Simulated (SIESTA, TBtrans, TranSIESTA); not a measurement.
# Green-function transport: Ag(111) with the stacking steps - + -, part 4 of 5

A study of how the conductance of Ag(111) with the stacking steps - + - changes with the level of theory. The current runs along the third cell vector; the first and last atoms are layers of the leads.

SIESTA 5.4.2, TranSIESTA 5.4.2 and TBtrans 5.4.2; PBE, numerical atomic orbitals (DZP), PseudoDojo norm-conserving files converted to PSML; other levels are named step by step (the session's first sound run).

So far, transmission at the Fermi level: step 4 (transmission at zero bias, case PBE, DZP) 0.784; step 6 (case periodic cell) 0.779; step 8 (case energy shift 0.02 Ry) 0.781; step 10 (case basis SZP) 0.802; step 12 (case basis SZ) 0.797.

**14. The electrode run with other settings**

This step: PBE, numerical atomic orbitals (DZP), PseudoDojo norm-conserving files converted to PSML; periodic bulk run (SIESTA 5.4.2).

System of this step: principal layer of the lead. The cell holds 3 atoms: 3 Ag. Its edges and angles: a = 2.934 Å, b = 2.934 Å, c = 7.907 Å, α = 90.0°, β = 90.0°, γ = 60.0°. The structure's axis is c.

ELEC.fdf reads:

```
SystemLabel ELEC
NumberOfAtoms 3
NumberOfSpecies 1
%block ChemicalSpeciesLabel
  1 47 Ag
%endblock ChemicalSpeciesLabel
LatticeConstant 1.0 Ang
%block LatticeVectors
  2.934493 0.000000 0.000000
  1.467247 2.541346 0.000000
  0.000000 0.000000 7.906800
%endblock LatticeVectors
AtomicCoordinatesFormat Ang
%block AtomicCoordinatesAndAtomicSpecies
  0.000000 0.000000 1.198002 1
  1.467247 0.847115 3.594005 1
  2.934493 1.694230 5.990009 1
%endblock AtomicCoordinatesAndAtomicSpecies
XC.Functional GGA
XC.Authors PBE
PAO.BasisSize DZP
PAO.EnergyShift 0.01 Ry
PAO.SplitNorm 0.15
Mesh.Cutoff 300 Ry
ElectronicTemperature 300 K
Spin non-polarized
MaxSCFIterations 75
SCF.MustConverge true
SCF.DM.Tolerance 0.0001
SCF.H.Tolerance 0.001 eV
SCF.Mixer.Method Pulay
SCF.Mixer.Weight 0.05
SCF.Mixer.History 10
WriteMullikenPop 1
%block kgrid.MonkhorstPack
  10 0 0 0.0
  0 10 0 0.0
  0 0 14 0.0
%endblock kgrid.MonkhorstPack
Diag.ParallelOverK true
TS.HS.Save true
TS.DE.Save true
```

Started as:

```sh
$ OMP_NUM_THREADS=1 mpirun -n 4 siesta ELEC.fdf > dzp.v0.lead.out
```

The log of the run:

```text
[set-up: chosen lines alone; mixer, timer, moment and ruler lines and repeats of a warning are left out throughout]
                           *  WELCOME TO SIESTA  *
reinit: Reading from file ELEC.fdf
reinit: System Label: ELEC
Semicore shell(s) with  8 electrons included in the valence for Ag
%block PAO.Basis                 # Define Basis set
# WARNING: This information might be incomplete!
Ag                    5                    # Species label, number of l-shells
 n=4   0   1                         # n, l, Nzeta
   2.481
   1.000
 n=5   0   2                         # n, l, Nzeta
   6.899      5.057
   1.000      1.000
 n=4   1   1                         # n, l, Nzeta
   2.799
   1.000
 n=5   1   1                         # n, l, Nzeta
   6.899
   1.000
 n=4   2   2                         # n, l, Nzeta
   4.369      2.859
   1.000      1.000
%endblock PAO.Basis
siesta: System type = bulk
initatomlists: Number of atoms, orbitals, and projectors:      3    57    54
redata: Spin configuration                          = none
redata: Mesh Cutoff                                 =   300.0000 Ry
redata: Max. number of SCF Iter                     =       75
Total number of electrons:    57.000000
siesta: k-grid: Number of k-points = 760
Attempting to read DM from file... Failed...
InitMesh: MESH = 30 x 30 x 90 = 81000
InitMesh: Mesh cutoff (required, used) =   300.000   358.085 Ry
[...]
iscf     Eharris(eV)        E_KS(eV)     FreeEng(eV)     dDmax    Ef(eV) dHmax(eV)
   scf:    1   -12605.753332   -12636.339929   -12636.342459  1.686295 -0.476969 16.308334
   scf:    2   -12644.540967   -12640.577706   -12640.581750  0.216249 -0.782562 12.951663
   scf:    3   -12655.713860   -12650.252026   -12650.256095  0.743034 -1.991544  3.726642
   scf:    4   -12651.120854   -12650.890255   -12650.892749  0.229024 -2.292437  1.231762
   scf:    5   -12650.951039   -12650.963913   -12650.967087  0.030872 -2.277071  0.453030
   scf:    6   -12650.968218   -12650.966214   -12650.969450  0.005537 -2.271311  0.466052
   scf:    7   -12650.866988   -12650.943991   -12650.946926  0.062240 -2.366759  1.290709
   scf:    8   -12650.824555   -12650.890576   -12650.893511  0.032910 -2.355567  1.741239
   scf:    9   -12651.014327   -12650.973487   -12650.976716  0.025637 -2.361337  0.376516
   scf:   10   -12650.973627   -12650.973576   -12650.976828  0.001164 -2.356579  0.345675
   scf:   11   -12650.979072   -12650.977644   -12650.980959  0.007046 -2.362398  0.027940
   scf:   12   -12650.977628   -12650.977645   -12650.980975  0.000679 -2.361409  0.021541
   scf:   13   -12650.977686   -12650.977667   -12650.980991  0.000592 -2.362175  0.012439
   scf:   14   -12650.977689   -12650.977679   -12650.980998  0.000586 -2.363035  0.004968
   scf:   15   -12650.977680   -12650.977680   -12650.980999  0.000141 -2.363072  0.001356
   scf:   16   -12650.977679   -12650.977680   -12650.980999  0.000026 -2.363062  0.000405
SCF Convergence by DM+H criterion
max |DM_out - DM_in|         :     0.0000259644
max |H_out - H_in|      (eV) :     0.0004049607
SCF cycle converged after 16 iterations
[...]
siesta: E_KS(eV) =           -12650.9777
[...]
Max    0.605386    constrained
[...]
siesta: Final energy (eV):
siesta:  Band Struct. =   -1810.905559
siesta:       Kinetic =    4324.689237
siesta:       Hartree =    3344.774570
siesta:         Edftu =       0.000000
siesta:       Eso     =       0.000000
siesta:    Ext. field =       0.000000
siesta:         Exch. =   -1785.983138
siesta:         Corr. =    -103.006774
siesta:     Bulk bias =       0.000000
siesta:   Exch.-corr. =   -1888.989912
siesta:  Ion-electron =  -11244.600100
siesta:       Ion-ion =   -7186.851475
siesta:       Ekinion =       0.000000
siesta: D3 dispersion =       0.000000
siesta:         Total =  -12650.977680
siesta:         Fermi =      -2.363062
siesta: Atomic forces (eV/Ang):
siesta:      1    0.000004    0.000002   -0.605386
siesta:      2   -0.000001    0.000001    0.001631
siesta:      3   -0.000003   -0.000001    0.603993
siesta: ----------------------------------------
siesta:    Tot    0.000000    0.000001    0.000239
[...]
WARNING: BASIS_ENTHALPY and BASIS_HARRIS_ENTHALPY files are deprecated. They will be removed in future releases.
[...]
Mulliken Atomic Populations:
Atom #   charge [q] valence [e]  Species
     1     0.023980   18.976020  Ag
     2    -0.047860   19.047860  Ag
     3     0.023880   18.976120  Ag
--------------------
 Total     0.000000
[...]
Job completed
Job completed
```

Run time: 10 s. Hardware: 4 MPI ranks of Arm Neoverse V2, shared host; peak memory 0.66 GiB.

The run finished. A setting was moved off its sound value on purpose, so it serves as a test and not as the result.

The fault put into the input: an electrode period that doesn't match its atoms (period = 7.9068).

The electrode cell no longer repeats the junction's end layers, so its self-energy belongs to another crystal; the period must be that of the atoms.

**15. Self-consistent junction, 0 V, case period 7.9068 Å**

This step: PBE, numerical atomic orbitals (DZP), PseudoDojo norm-conserving files converted to PSML; open system by non-equilibrium Green functions (TranSIESTA 5.4.2).

System of this step: Ag(111) with the stacking steps - + -. The cell holds 16 atoms: 16 Ag. Its edges and angles: a = 2.934 Å, b = 2.934 Å, c = 38.336 Å, α = 90.0°, β = 90.0°, γ = 60.0°. Regions: left electrode layer, 3 atoms (3 Ag); scattering region, 10 atoms (10 Ag); right electrode layer, 3 atoms (3 Ag). The structure's axis is c.

Changed here: period 7.9068 Å.

DEV.fdf reads:

```
SystemLabel DEV
NumberOfAtoms 16
NumberOfSpecies 1
%block ChemicalSpeciesLabel
  1 47 Ag
%endblock ChemicalSpeciesLabel
LatticeConstant 1.0 Ang
%block LatticeVectors
  2.934493 0.000000 0.000000
  1.467247 2.541346 0.000000
  0.000000 0.000000 38.336058
%endblock LatticeVectors
AtomicCoordinatesFormat Ang
%block AtomicCoordinatesAndAtomicSpecies
  0.000000 0.000000 1.198002 1
  1.467247 0.847115 3.594005 1
  2.934493 1.694230 5.990009 1
  0.000000 0.000000 8.386013 1
  1.467247 0.847115 10.782016 1
  2.934493 1.694230 13.178020 1
  1.467247 0.847115 15.574024 1
  2.934493 1.694230 17.970027 1
  1.467247 0.847115 20.366031 1
  2.934493 1.694230 22.762034 1
  0.000000 0.000000 25.158038 1
  1.467247 0.847115 27.554042 1
  2.934493 1.694230 29.950045 1
  0.000000 0.000000 32.346049 1
  1.467247 0.847115 34.742052 1
  2.934493 1.694230 37.138056 1
%endblock AtomicCoordinatesAndAtomicSpecies
XC.Functional GGA
XC.Authors PBE
PAO.BasisSize DZP
PAO.EnergyShift 0.01 Ry
PAO.SplitNorm 0.15
Mesh.Cutoff 300 Ry
ElectronicTemperature 300 K
Spin non-polarized
MaxSCFIterations 75
SCF.MustConverge true
SCF.DM.Tolerance 0.002
SCF.H.Tolerance 0.03 eV
TS.SCF.DM.Tolerance 0.0001
TS.SCF.H.Tolerance 2.205e-04 Ry
SCF.Mixer.Method Pulay
SCF.Mixer.Weight 0.05
SCF.Mixer.History 10
WriteMullikenPop 1
%block kgrid.MonkhorstPack
  10 0 0 0.0
  0 10 0 0.0
  0 0 2 0.0
%endblock kgrid.MonkhorstPack
%block TS.Elecs
  Left
  Right
%endblock TS.Elecs
%block TS.Elec.Left
  HS ELEC.TSHS
  DM-init bulk
  chemical-potential Left
  semi-inf-direction -A3
  electrode-position 1
  bulk true
  Eta 0.0001 eV
  Out-of-core true
  tbt.Out-of-core false
%endblock TS.Elec.Left
%block TS.Elec.Right
  HS ELEC.TSHS
  DM-init bulk
  chemical-potential Right
  semi-inf-direction +A3
  electrode-position end -1
  bulk true
  Eta 0.0001 eV
  Out-of-core true
  tbt.Out-of-core false
%endblock TS.Elec.Right
%block TS.ChemPots
  Left
  Right
%endblock TS.ChemPots
%block TS.ChemPot.Left
  mu V/2
  contour.eq
    begin
      C-Left
      T-Left
    end
%endblock TS.ChemPot.Left
%block TS.Contour.C-Left
  part circle
  from -110.0 eV + V/2 to -10 kT + V/2
  points 40
  method g-legendre
%endblock TS.Contour.C-Left
%block TS.Contour.T-Left
  part tail
  from prev to inf
  points 10
  method g-fermi
%endblock TS.Contour.T-Left
%block TS.ChemPot.Right
  mu -V/2
  contour.eq
    begin
      C-Right
      T-Right
    end
%endblock TS.ChemPot.Right
%block TS.Contour.C-Right
  part circle
  from -110.0 eV - V/2 to -10 kT - V/2
  points 40
  method g-legendre
%endblock TS.Contour.C-Right
%block TS.Contour.T-Right
  part tail
  from prev to inf
  points 10
  method g-fermi
%endblock TS.Contour.T-Right
TS.Elecs.Neglect.Principal true
TS.Contours.Eq.Pole 2.5 eV
%block TS.Contours.nEq
  neq
%endblock TS.Contours.nEq
%block TS.Contour.nEq.neq
  part line
  from -|V|/2 - 5 kT to |V|/2 + 5 kT
  delta 0.02 eV
  method mid-rule
%endblock TS.Contour.nEq.neq
Diag.ParallelOverK true
SaveElectrostaticPotential true
DM.UseSaveDM true
SolutionMethod transiesta
TS.Voltage 0 eV
TS.SCF.dQ.Converge false
TS.Contours.nEq.Eta 0.005 eV
```

Started as:

```sh
$ OMP_NUM_THREADS=1 mpirun -n 4 siesta DEV.fdf > dzp.v0.scf0.out
```

The log of the run:

```text
[set-up: chosen lines alone; mixer, timer, moment and ruler lines and repeats of a warning are left out throughout]
                           *  WELCOME TO SIESTA  *
reinit: Reading from file DEV.fdf
reinit: System Label: DEV
Semicore shell(s) with  8 electrons included in the valence for Ag
# WARNING: This information might be incomplete!
siesta: System type = bulk
initatomlists: Number of atoms, orbitals, and projectors:     16   304   288
redata: Spin configuration                          = none
redata: Mesh Cutoff                                 =   300.0000 Ry
redata: Max. number of SCF Iter                     =       75
Total number of electrons:   304.000000
siesta: k-grid: Number of k-points = 116
Electrode: Left has very few k-points in the semi-infinite direction, at least 20 is recommended.
ts: Voltage                                         =    0.0000 Volts
ts: Electronic temperature                          =  300.000000 K
ts: Solution method                                 =    BTD
ts:           >> Electrodes <<
ts: >> Left
ts:   Semi-infinite direction for electrode         = negative wrt. E3
ts:   Chemical shift                                =    0.000000 eV
ts:   Electronic temperature                        =  300.000000 K
ts:   Bulk H, S in electrode region                 =    T
ts: >> Right
ts:   Semi-infinite direction for electrode         = positive wrt. E3
ts:   Chemical shift                                =    0.000000 eV
ts:   Electronic temperature                        =  300.000000 K
ts:   Bulk H, S in electrode region                 =    T
ts:            >> Residual contour <<
ts:    Number of poles                              =   16
ts:          >> Equilibrium contour <<
 Left principal cell is perfect!
 Right principal cell is perfect!
Attempting to read DM, EDM from TSDE file... Failed...
Attempting to read DM from file... Failed...
transiesta: Initialization run using siesta
InitMesh: MESH = 30 x 30 x 400 = 360000
InitMesh: Mesh cutoff (required, used) =   300.000   300.890 Ry
[...]
iscf     Eharris(eV)        E_KS(eV)     FreeEng(eV)     dDmax    Ef(eV) dHmax(eV)
   scf:    1   -67250.157435   -67403.568401   -67403.592225  1.411835 -0.324616 16.222507
   scf:    2   -67282.458186   -67374.158647   -67374.176247  0.186269 -0.361396143.575416
   scf:    3   -67408.649659   -67392.425726   -67392.443646  0.009316 -0.467103117.086833
   scf:    4   -67448.860143   -67437.888993   -67437.907124  0.208855 -1.074836 24.508273
   scf:    5   -67445.997662   -67458.804940   -67458.814292  0.690579 -3.174562 72.322594
   scf:    6   -67472.618495   -67466.346869   -67466.356474  0.024911 -3.153691 51.194778
   scf:    7   -67475.183516   -67471.422318   -67471.432635  0.020177 -3.133471 29.990803
   scf:    8   -67473.689647   -67472.650225   -67472.660581  0.004906 -3.123785 21.907500
   scf:    9   -67472.483376   -67472.567386   -67472.577740  0.000414 -3.124125 22.538852
   scf:   10   -67474.399594   -67474.030326   -67474.040892  0.015670 -3.178482  3.116464
   scf:   11   -67467.345605   -67471.975320   -67471.986444  0.019945 -3.184378 26.774716
   scf:   12   -67474.076962   -67474.063584   -67474.074210  0.015148 -3.164381  0.446915
   scf:   13   -67473.926461   -67474.018439   -67474.028894  0.027559 -3.243319  3.801885
   scf:   14   -67473.910049   -67474.033803   -67474.044155  0.009752 -3.234905  3.154126
   scf:   15   -67473.990685   -67474.013451   -67474.023733  0.004259 -3.255230  4.059249
   scf:   16   -67474.044591   -67474.029831   -67474.040114  0.002611 -3.258915  3.305357
   scf:   17   -67474.051013   -67474.040888   -67474.051177  0.001533 -3.260437  2.789444
   scf:   18   -67474.075086   -67474.061627   -67474.071950  0.001909 -3.262537  1.354145
   scf:   19   -67474.068587   -67474.065647   -67474.075981  0.000963 -3.264755  0.786447
   scf:   20   -67474.065701   -67474.067389   -67474.077749  0.001537 -3.267129  0.248912
   scf:   21   -67474.067714   -67474.067614   -67474.077974  0.000691 -3.265490  0.064258
   scf:   22   -67474.067629   -67474.067629   -67474.077991  0.000398 -3.264133  0.002521
SCF Convergence by DM+H criterion
max |DM_out - DM_in|         :     0.0003975011
max |H_out - H_in|      (eV) :     0.0025208303
SCF cycle converged after 22 iterations
[...]
*  WELCOME TO TRANSIESTA  *
[...]
transiesta: Initializing bulk DM in electrodes.
[...]
transiesta: Charge distribution, target =    304.00000
Total charge                  [Q]  :    304.10595
Device                        [D]  :    189.72661
Left                          [E1] :    56.77976
Left                 / device [C1] :     0.27335
Right                         [E2] :    56.77976
Right                / device [C2] :     0.27334
Other                         [O]  :      0.27314
Excess charge                [dQ]  :  1.05952E-01
ts-q:         D        E1        C1        E2        C2         dQ
ts-q:   190.377    56.780     0.386    56.780     0.387  0.982E+00
[...]
iscf     Eharris(eV)        E_KS(eV)     FreeEng(eV)     dDmax    Ef(eV) dHmax(eV)
[... further lines left out ...]
ts-q:   190.231    56.780     0.262    56.780     0.251  0.577E+00
ts-scf:   11   -75795.567648   -75798.898764   -75798.898764  0.048175 -3.264133 16.100708
ts-q:   190.179    56.780     0.243    56.780     0.240  0.495E+00
ts-scf:   12   -75799.051816   -75799.526920   -75799.526920  0.041017 -3.264133  3.732075
ts-q:   190.144    56.780     0.243    56.780     0.243  0.463E+00
ts-scf:   13   -75799.534712   -75799.610376   -75799.610376  0.008878 -3.264133  1.735986
ts-q:   190.164    56.780     0.243    56.780     0.243  0.482E+00
ts-scf:   14   -75799.720155   -75799.651069   -75799.651069  0.001100 -3.264133  0.823980
ts-q:   190.164    56.780     0.243    56.780     0.243  0.483E+00
ts-scf:   15   -75799.651753   -75799.651236   -75799.651236  0.000772 -3.264133  0.709124
ts-q:   190.178    56.780     0.243    56.780     0.243  0.497E+00
ts-scf:   16   -75799.691248   -75799.663222   -75799.663222  0.002493 -3.264133  0.070684
ts-q:   190.180    56.780     0.242    56.780     0.242  0.497E+00
ts-scf:   17   -75799.584776   -75799.623774   -75799.623774  0.002250 -3.264133  0.061871
ts-q:   190.179    56.780     0.242    56.780     0.242  0.496E+00
ts-scf:   18   -75799.596899   -75799.611045   -75799.611045  0.000332 -3.264133  0.022738
ts-q:   190.180    56.780     0.242    56.780     0.242  0.496E+00
ts-scf:   19   -75799.559966   -75799.585705   -75799.585705  0.000972 -3.264133  0.017263
ts-q:   190.180    56.780     0.241    56.780     0.241  0.496E+00
ts-scf:   20   -75799.538923   -75799.562320   -75799.562320  0.001078 -3.264133  0.012899
ts-q:   190.180    56.780     0.241    56.780     0.241  0.495E+00
ts-scf:   21   -75799.560071   -75799.561329   -75799.561329  0.000122 -3.264133  0.006339
ts-q:   190.180    56.780     0.241    56.780     0.241  0.496E+00
ts-scf:   22   -75799.560668   -75799.560957   -75799.560957  0.000084 -3.264133  0.002918
SCF Convergence by DM+H criterion
max |DM_out - DM_in|         :     0.0000838412
max |H_out - H_in|      (eV) :     0.0029178361
     Q(TS) - Q(dev)          :     0.4955030249
SCF cycle converged after 22 iterations
[...]
siesta: E_KS(eV) =           -67471.9098
[...]
Max    3.769268    constrained
[...]
Max    3.669823    constrained
[...]
transiesta: Charge distribution, target =    304.00000
Total charge                  [Q]  :    304.49550
Device                        [D]  :    190.18020
Left                          [E1] :    56.77976
Left                 / device [C1] :     0.24120
Right                         [E2] :    56.77976
Right                / device [C2] :     0.24145
Other                         [O]  :      0.27314
Excess charge                [dQ]  :  4.95503E-01
[...]
siesta: Final energy (eV):
siesta:  Band Struct. =  -10026.519616
siesta:       Kinetic =   23063.922479
siesta:       Hartree =   15509.542003
siesta:         Edftu =       0.000000
siesta:       Eso     =       0.000000
siesta:    Ext. field =       0.000000
siesta:         Exch. =   -9530.647629
siesta:         Corr. =    -552.289322
siesta:     Bulk bias =       0.000000
siesta:   Exch.-corr. =  -10082.936950
siesta:  Ion-electron =  -55667.490918
siesta:       Ion-ion =  -40294.946447
siesta:       Ekinion =       0.000000
siesta: D3 dispersion =       0.000000
siesta:         Total =  -67471.909833
ts:         E-dN  =       0.000000
ts:     Band Stru =   -6233.259016
ts:       Kinetic =   14415.894590
ts:      Ion-elec =  -55347.114152
ts:         Total =  -75799.560957
siesta:         Fermi =      -3.264133
siesta: Atomic forces (eV/Ang):
siesta:      1   -0.000004   -0.000002    0.614063
siesta:      2   -0.000002   -0.000001   -0.033204
siesta:      3    0.000009    0.000006    3.768548
siesta:      4    0.000001   -0.000000   -3.669493
siesta:      5   -0.000000    0.000001    0.017721
siesta:      6   -0.000018   -0.000009   -0.015008
siesta:      7    0.000016    0.000009   -0.004117
siesta:      8   -0.000016   -0.000008    0.029831
siesta:      9    0.000015    0.000009   -0.042614
siesta:     10    0.000001    0.000002   -0.004538
siesta:     11    0.000001   -0.000000    0.025964
siesta:     12   -0.000001    0.000000   -0.007672
siesta:     13   -0.000000    0.000001    3.669823
siesta:     14   -0.000007   -0.000005   -3.769268
siesta:     15    0.000000    0.000001    0.034443
siesta:     16    0.000005    0.000002   -0.614484
siesta: ----------------------------------------
siesta:    Tot   -0.000001    0.000006   -0.000007
[...]
WARNING: BASIS_ENTHALPY and BASIS_HARRIS_ENTHALPY files are deprecated. They will be removed in future releases.
[...]
Mulliken Atomic Populations:
Atom #   charge [q] valence [e]  Species
     1    -0.002829   19.002829  Ag
     2    -0.048212   19.048212  Ag
     3     0.014115   18.985885  Ag
     4    -0.080049   19.080049  Ag
     5    -0.032695   19.032695  Ag
     6    -0.037025   19.037025  Ag
     7    -0.030093   19.030093  Ag
     8    -0.030251   19.030251  Ag
     9    -0.035806   19.035806  Ag
    10    -0.024796   19.024796  Ag
    11    -0.033775   19.033775  Ag
    12    -0.039534   19.039534  Ag
    13    -0.077501   19.077501  Ag
    14     0.014076   18.985924  Ag
    15    -0.048199   19.048199  Ag
    16    -0.002930   19.002930  Ag
--------------------
 Total    -0.495503
[...]
Job completed
Job completed
```

It took 2.8 min on 4 MPI ranks; peak memory 0.9 GiB.

The run finished; it serves as a test, and its numbers are not taken as the result.

The two runs compared:

| quantity | this run | sound run | difference |
| --- | --- | --- | --- |
| excess charge of the open region (e) | 0.496 | -0.00296 | 0.499 |

One result that differs is the excess charge of the open region, 0.496 e against -0.00296 e.

(Continued in part 5 of 5.)

[Logs are printed without paths, hosts, clocks, repeated set-up lines and the standing remarks that a program may print on its own settings, such as how far it seeks lower states.]

[Hosts, paths, dates, database ids (printed as entryN), source tags and the programs' standing remarks are cut or masked in the printed files.]

[The hand estimate by Mott's formula is printed only where it lies within 25 % of the full integral.]
